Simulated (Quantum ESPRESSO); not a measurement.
# Band extrema and thermoelectric coefficients of SiC (2H polytype, cell built by hand)

How do electrons and holes move in SiC (2H polytype, cell built by hand)? Find the band edges, their curvature and the transport coefficients against doping.

Main program and level: Quantum ESPRESSO 7.5; DFT PBEsol, scalar-relativistic, plane waves, GBRV ultrasoft pseudopotentials.

### Step 1. The starting structure

It takes space group P6_3mc (No. 186, hexagonal). The conventional cell has a = 3.081 Å, b = 3.081 Å, c = 5.031 Å, α = 90.00°, β = 90.00°, γ = 120.00°. Nearest to Si lie 4 C at 1.89 Å. Nearest to C lie 4 Si at 1.89 Å. Farther neighbours are not listed.

### Step 2. A first look on a coarse mesh

A cheap first run: it tells metal from semiconductor and sets the mesh and the occupations of what follows.

Input file probe.in:

```
 &control
    calculation='scf',
    prefix='x',
    outdir='./tmp',
    pseudo_dir='./pseudo',
    tprnfor=.true.,
    tstress=.true.,
    verbosity='high',
 /
 &system
    ibrav=0,
    nat=4,
    ntyp=2,
    ecutwfc=45.0,
    ecutrho=270.0,
    occupations='smearing',
    smearing='gaussian',
    degauss=0.01,
 /
 &electrons
    conv_thr=1.0d-07,
    mixing_beta=0.7,
    electron_maxstep=100,
 /
ATOMIC_SPECIES
 Si     28.0850  Si.upf
 C      12.0110  C.upf
CELL_PARAMETERS angstrom
     3.081000000    0.000000000    0.000000000
    -1.540500000    2.668224000    0.000000000
     0.000000000    0.000000000    5.031252000
ATOMIC_POSITIONS crystal
 Si     0.333333000   0.666667000   0.000000000
 Si     0.666667000   0.333333000   0.500000000
 C      0.333333000   0.666667000   0.375000000
 C      0.666667000   0.333333000   0.875000000
K_POINTS automatic
 6 6 4 0 0 0
```

Run with:

```console
$ OMP_NUM_THREADS=1 mpirun -n 4 pw.x -nk 4 -in probe.in > probe.out
```

Output:

```text
Program PWSCF v.7.5

     This program is part of the open-source Quantum ESPRESSO suite
     for quantum simulation of materials; please cite
         "P. Giannozzi et al., J. Phys.:Condens. Matter 21 395502 (2009);
         "P. Giannozzi et al., J. Phys.:Condens. Matter 29 465901 (2017);
         "P. Giannozzi et al., J. Chem. Phys. 152 154105 (2020);
     in publications or presentations arising from this work. More details at

     Message from routine setup:
     using ibrav=0 with symmetry is DISCOURAGED, use correct ibrav instead

     G-vector sticks info
     --------------------
     sticks:   dense  smooth     PW     G-vecs:    dense   smooth      PW
     Sum         637     421    127                20929    11417    1973

     Using Slab Decomposition

     bravais-lattice index     =            0
     lattice parameter (alat)  =       5.8222  a.u.
     unit-cell volume          =     279.1172 (a.u.)^3
     number of atoms/cell      =            4
     number of atomic types    =            2
     number of electrons       =        16.00
     number of Kohn-Sham states=           12
     kinetic-energy cutoff     =      45.0000  Ry
     charge density cutoff     =     270.0000  Ry
     scf convergence threshold =      1.0E-07
     mixing beta               =       0.7000
     number of iterations used =            8  plain     mixing
     Exchange-correlation= SLA  PW   PSX  PSC
                           (   1   4  10   8   0   0   0)

     celldm(1)=   5.822246  celldm(2)=   0.000000  celldm(3)=   0.000000
     celldm(4)=   0.000000  celldm(5)=   0.000000  celldm(6)=   0.000000

     crystal axes: (cart. coord. in units of alat)
               a(1) = (   1.000000   0.000000   0.000000 )
               a(2) = (  -0.500000   0.866025   0.000000 )
               a(3) = (   0.000000   0.000000   1.632993 )

     reciprocal axes: (cart. coord. in units 2 pi/alat)
               b(1) = (  1.000000  0.577350 -0.000000 )
               b(2) = (  0.000000  1.154701  0.000000 )
               b(3) = (  0.000000 -0.000000  0.612372 )

     PseudoPot. # 1 for Si read from file:
     ./pseudo/Si.upf
     Pseudo is Ultrasoft + core correction, Zval =  4.0
     Using radial grid of  899 points,  6 beta functions with:
                l(1) =   0
                l(2) =   0
                l(3) =   1
                l(4) =   1
                l(5) =   2
                l(6) =   2
     Q(r) pseudized with  8 coefficients,  rinner =    0.900   0.900   0.900
                                                       0.900   0.900

     PseudoPot. # 2 for C  read from file:
     ./pseudo/C.upf
     Pseudo is Ultrasoft + core correction, Zval =  4.0
     Using radial grid of  721 points,  4 beta functions with:
                l(1) =   0
                l(2) =   0
                l(3) =   1
                l(4) =   1
     Q(r) pseudized with  8 coefficients,  rinner =    1.100   1.100   1.100

     atomic species   valence    mass     pseudopotential
     Si                4.00    28.08500     Si( 1.00)
     C                 4.00    12.01100     C ( 1.00)

     12 Sym. Ops. (no inversion) found ( 6 have fractional translation)

                                    s                        frac. trans.

      isym =  1     identity

 cryst.   s( 1) = (     1          0          0      )
                  (     0          1          0      )
                  (     0          0          1      )

 cart.    s( 1) = (  1.0000000  0.0000000  0.0000000 )
                  (  0.0000000  1.0000000  0.0000000 )
                  (  0.0000000  0.0000000  1.0000000 )

      isym =  2     180 deg rotation - cart. axis [0,0,1]

 cryst.   s( 2) = (    -1          0          0      )    f =(  0.0000000 )
                  (     0         -1          0      )       (  0.0000000 )
                  (     0          0          1      )       ( -0.5000000 )

 cart.    s( 2) = ( -1.0000000  0.0000000  0.0000000 )    f =( -0.0000000 )
                  (  0.0000000 -1.0000000  0.0000000 )       (  0.0000000 )
                  (  0.0000000  0.0000000  1.0000000 )       ( -0.8164966 )

      isym =  3      60 deg rotation - cryst. axis [0,0,1]

 cryst.   s( 3) = (     1          1          0      )    f =(  0.0000010 )
                  (    -1          0          0      )       (  0.0000000 )
                  (     0          0          1      )       ( -0.5000000 )

 cart.    s( 3) = (  0.5000000 -0.8660255  0.0000000 )    f =(  0.0000010 )
                  (  0.8660253  0.5000000  0.0000000 )       (  0.0000000 )
                  (  0.0000000  0.0000000  1.0000000 )       ( -0.8164966 )

      isym =  4      60 deg rotation - cryst. axis [0,0,-1]

 cryst.   s( 4) = (     0         -1          0      )    f =(  0.0000000 )
                  (     1          1          0      )       ( -0.0000010 )
                  (     0          0          1      )       ( -0.5000000 )

 cart.    s( 4) = (  0.5000000  0.8660255  0.0000000 )    f =(  0.0000005 )
                  ( -0.8660253  0.5000000  0.0000000 )       ( -0.0000009 )
                  (  0.0000000  0.0000000  1.0000000 )       ( -0.8164966 )

      isym =  5     120 deg rotation - cryst. axis [0,0,1]

 cryst.   s( 5) = (     0          1          0      )
                  (    -1         -1          0      )
                  (     0          0          1      )

 cart.    s( 5) = ( -0.5000000 -0.8660255  0.0000000 )
                  (  0.8660253 -0.5000000  0.0000000 )
                  (  0.0000000  0.0000000  1.0000000 )

      isym =  6     120 deg rotation - cryst. axis [0,0,-1]

 cryst.   s( 6) = (    -1         -1          0      )
                  (     1          0          0      )
                  (     0          0          1      )

 cart.    s( 6) = ( -0.5000000  0.8660255  0.0000000 )
                  ( -0.8660253 -0.5000000  0.0000000 )
                  (  0.0000000  0.0000000  1.0000000 )

      isym =  7     inv. 180 deg rotation - cart. axis [0,1,0]

 cryst.   s( 7) = (     1          0          0      )    f =(  0.0000010 )
                  (    -1         -1          0      )       (  0.0000000 )
                  (     0          0          1      )       ( -0.5000000 )

 cart.    s( 7) = (  1.0000000  0.0000000  0.0000000 )    f =(  0.0000010 )
                  (  0.0000000 -1.0000000  0.0000000 )       (  0.0000000 )
                  (  0.0000000  0.0000000  1.0000000 )       ( -0.8164966 )

      isym =  8     inv. 180 deg rotation - cart. axis [1,0,0]

 cryst.   s( 8) = (    -1          0          0      )
[...]
occupation numbers
[...]
k = 0.0000-0.5774 0.0000 (  1428 PWs)   bands (ev):

[...]
occupation numbers
[...]
k = 0.0000-0.5774 0.1531 (  1414 PWs)   bands (ev):

[...]
occupation numbers
[...]
k = 0.0000-0.5774-0.3062 (  1432 PWs)   bands (ev):

[...]
occupation numbers
[...]
k = 0.1667 0.2887 0.0000 (  1428 PWs)   bands (ev):

[...]
occupation numbers
[...]
k = 0.1667 0.2887 0.1531 (  1414 PWs)   bands (ev):

[...]
occupation numbers
[...]
k = 0.1667 0.2887-0.3062 (  1424 PWs)   bands (ev):

[...]
occupation numbers
[...]
k = 0.1667 0.4811 0.0000 (  1427 PWs)   bands (ev):

[...]
occupation numbers
[...]
k = 0.1667 0.4811 0.1531 (  1428 PWs)   bands (ev):

[...]
occupation numbers
[...]
k = 0.1667 0.4811-0.3062 (  1418 PWs)   bands (ev):

    -1.9769  -1.9769   2.0213   2.0213   5.4153   5.4153   7.5044   7.5044
    13.9332  13.9332  16.0288  16.0288

     occupation numbers
     1.0000   1.0000   1.0000   1.0000   1.0000   1.0000   1.0000   1.0000
     0.0000   0.0000   0.0000   0.0000

          k = 0.3333 0.5774 0.0000 (  1428 PWs)   bands (ev):

    -1.5085  -1.5085   2.7395   3.3164   3.3165   5.4481   5.4482   5.7308
    11.6739  17.6028  18.3605  18.3606

     occupation numbers
     1.0000   1.0000   1.0000   1.0000   1.0000   1.0000   1.0000   1.0000
     0.0000   0.0000   0.0000   0.0000

          k = 0.3333 0.5774 0.1531 (  1410 PWs)   bands (ev):

    -1.3673  -1.3673   2.3968   2.3968   3.0295   5.0226   6.7186   6.7186
    12.9315  16.1122  16.1122  17.2849

     occupation numbers
     1.0000   1.0000   1.0000   1.0000   1.0000   1.0000   1.0000   1.0000
     0.0000   0.0000   0.0000   0.0000

          k = 0.3333 0.5774-0.3062 (  1428 PWs)   bands (ev):

    -1.1961  -1.1961   1.7627   1.7627   3.8589   3.8589   7.8219   7.8219
    14.6020  14.6020  15.4884  15.4884

     occupation numbers
     1.0000   1.0000   1.0000   1.0000   1.0000   1.0000   1.0000   1.0000
     0.0000   0.0000   0.0000   0.0000

     the Fermi energy is    10.4017 ev

!    total energy              =     -42.14627783 Ry
     estimated scf accuracy    <          1.4E-10 Ry
     smearing contrib. (-TS)   =      -0.00000000 Ry
     internal energy E=F+TS    =     -42.14627783 Ry

     The total energy is F=E-TS. E is the sum of the following terms:
     one-electron contribution =      11.10571027 Ry
     hartree contribution      =       4.66102709 Ry
     xc contribution           =     -16.10426743 Ry
     ewald contribution        =     -41.80874776 Ry

     convergence has been achieved in   8 iterations

     Forces acting on atoms (cartesian axes, Ry/au):

     atom    1 type  1   force =     0.00000000    0.00000000   -0.00520079
     atom    2 type  1   force =     0.00000000   -0.00000000   -0.00520079
     atom    3 type  2   force =    -0.00000000   -0.00000000    0.00520079
     atom    4 type  2   force =     0.00000000    0.00000000    0.00520079
     The non-local contrib.  to forces
     atom    1 type  1   force =     0.00000000    0.00000000   -0.00806049
     atom    2 type  1   force =     0.00000000    0.00000000   -0.00806049
     atom    3 type  2   force =     0.00000000    0.00000000    0.01388034
     atom    4 type  2   force =     0.00000000    0.00000000    0.01388034
     The ionic contribution  to forces
     atom    1 type  1   force =     0.00000785   -0.00000496    0.03741517
     atom    2 type  1   force =    -0.00000785    0.00000496    0.03741517
     atom    3 type  2   force =     0.00000785   -0.00000496   -0.03741517
     atom    4 type  2   force =    -0.00000785    0.00000496   -0.03741517
     The local contribution  to forces
     atom    1 type  1   force =    -0.00000049    0.00000059   -0.03522329
     atom    2 type  1   force =     0.00000147   -0.00000115   -0.03522773
     atom    3 type  2   force =     0.00000909   -0.00000510    0.02882607
     atom    4 type  2   force =    -0.00002726    0.00001559    0.02882718
     The core correction contribution to forces
[...]
The Hubbard contrib.    to forces
     atom    1 type  1   force =     0.00000000    0.00000000    0.00000000
     atom    2 type  1   force =     0.00000000    0.00000000    0.00000000
     atom    3 type  2   force =     0.00000000    0.00000000    0.00000000
     atom    4 type  2   force =     0.00000000    0.00000000    0.00000000
     The SCF correction term to forces
     atom    1 type  1   force =    -0.00000000    0.00000000    0.00000043
     atom    2 type  1   force =     0.00000000   -0.00000000    0.00000043
     atom    3 type  2   force =    -0.00000000    0.00000000    0.00000003
     atom    4 type  2   force =     0.00000000   -0.00000000    0.00000003

     Total force =     0.010402     Total SCF correction =     0.000001

     Computing stress (Cartesian axis) and pressure

          total   stress  (Ry/bohr**3)                   (kbar)     P=       -0.65
  -0.00007451   0.00000000  -0.00000000          -10.96        0.00       -0.00
  -0.00000000  -0.00007451  -0.00000000           -0.00      -10.96       -0.00
   0.00000000   0.00000000   0.00013567            0.00        0.00       19.96

     kinetic stress (kbar)   6942.50     -0.00      0.00
                                0.00   6942.50      0.00
                                0.00      0.00   6957.76

     local   stress (kbar)   -872.91     -0.01      0.00
                               -0.01   -872.92     -0.00
                                0.00     -0.00  -1330.53

     nonloc. stress (kbar)   2808.37     -0.00      0.00
                               -0.00   2808.37      0.00
                                0.00      0.00   2797.21

     hartree stress (kbar)    773.94     -0.00     -0.00
                               -0.00    773.94     -0.00
                               -0.00     -0.00    908.65

     exc-cor stress (kbar)   -122.55      0.00     -0.00
                                0.00   -122.55      0.00
                               -0.00      0.00   -122.02

     corecor stress (kbar)  -2079.41     -0.00      0.00
                               -0.00  -2079.41     -0.00
                                0.00     -0.00  -2078.16

     ewald   stress (kbar)  -7460.91      0.03     -0.00
                                0.03  -7460.88      0.00
                               -0.00      0.00  -7112.95

     hubbard stress (kbar)      0.00      0.00      0.00
                                0.00      0.00      0.00
                                0.00      0.00      0.00

     DFT-D   stress (kbar)      0.00      0.00      0.00
[...]
XDM     stress (kbar)      0.00      0.00      0.00
[...]
dft-nl  stress (kbar)      0.00      0.00      0.00
                                0.00      0.00      0.00
                                0.00      0.00      0.00

     TS-vdW  stress (kbar)      0.00      0.00      0.00
                                0.00      0.00      0.00
                                0.00      0.00      0.00

     MDB     stress (kbar)      0.00      0.00      0.00
                                0.00      0.00      0.00
                                0.00      0.00      0.00

     3D-RISM stress (kbar)      0.00      0.00      0.00
                                0.00      0.00      0.00
                                0.00      0.00      0.00

     Writing all to output data dir ./tmp/x.save/ :
     XML data file, charge density, pseudopotentials, collected wavefunctions

   JOB DONE.
```

Wall time 4.6 s (4 MPI ranks of Intel Xeon at 2.70GHz, shared host); peak memory 0.08 GiB.

A gap read on the k-mesh alone can miss the band edges.

Numbers from this step:

```
free energy                  : -573.4293 eV
energy per atom              : -143.3573 eV
volume per atom              : 10.34 Å³
pressure                     : -0.06533 GPa
gap on the ground-state mesh : 2.110 eV
```

Force by atom:

| atom | x (eV/Å) | y (eV/Å) | z (eV/Å) | size |
| --- | --- | --- | --- | --- |
| Si1 | 0.000 | 0.000 | -0.134 | 0.134 |
| Si2 | 0.000 | 0.000 | -0.134 | 0.134 |
| C3 | 0.000 | 0.000 | 0.134 | 0.134 |
| C4 | 0.000 | 0.000 | 0.134 | 0.134 |

The cell starts near rest (-0.1 GPa), and the mesh shows a gap of 2.11 eV.

(Continued in part 2 of 6.)

[Launcher and loader lines and one remark on files are left out of these logs.]

[Logs are printed without paths, hosts, clocks, repeated set-up lines and the standing remarks that a program may print on its own settings, such as how far it seeks lower states.]

[Hosts, paths, dates, database ids (printed as entryN), source tags and the programs' standing remarks are cut or masked in the printed files.]
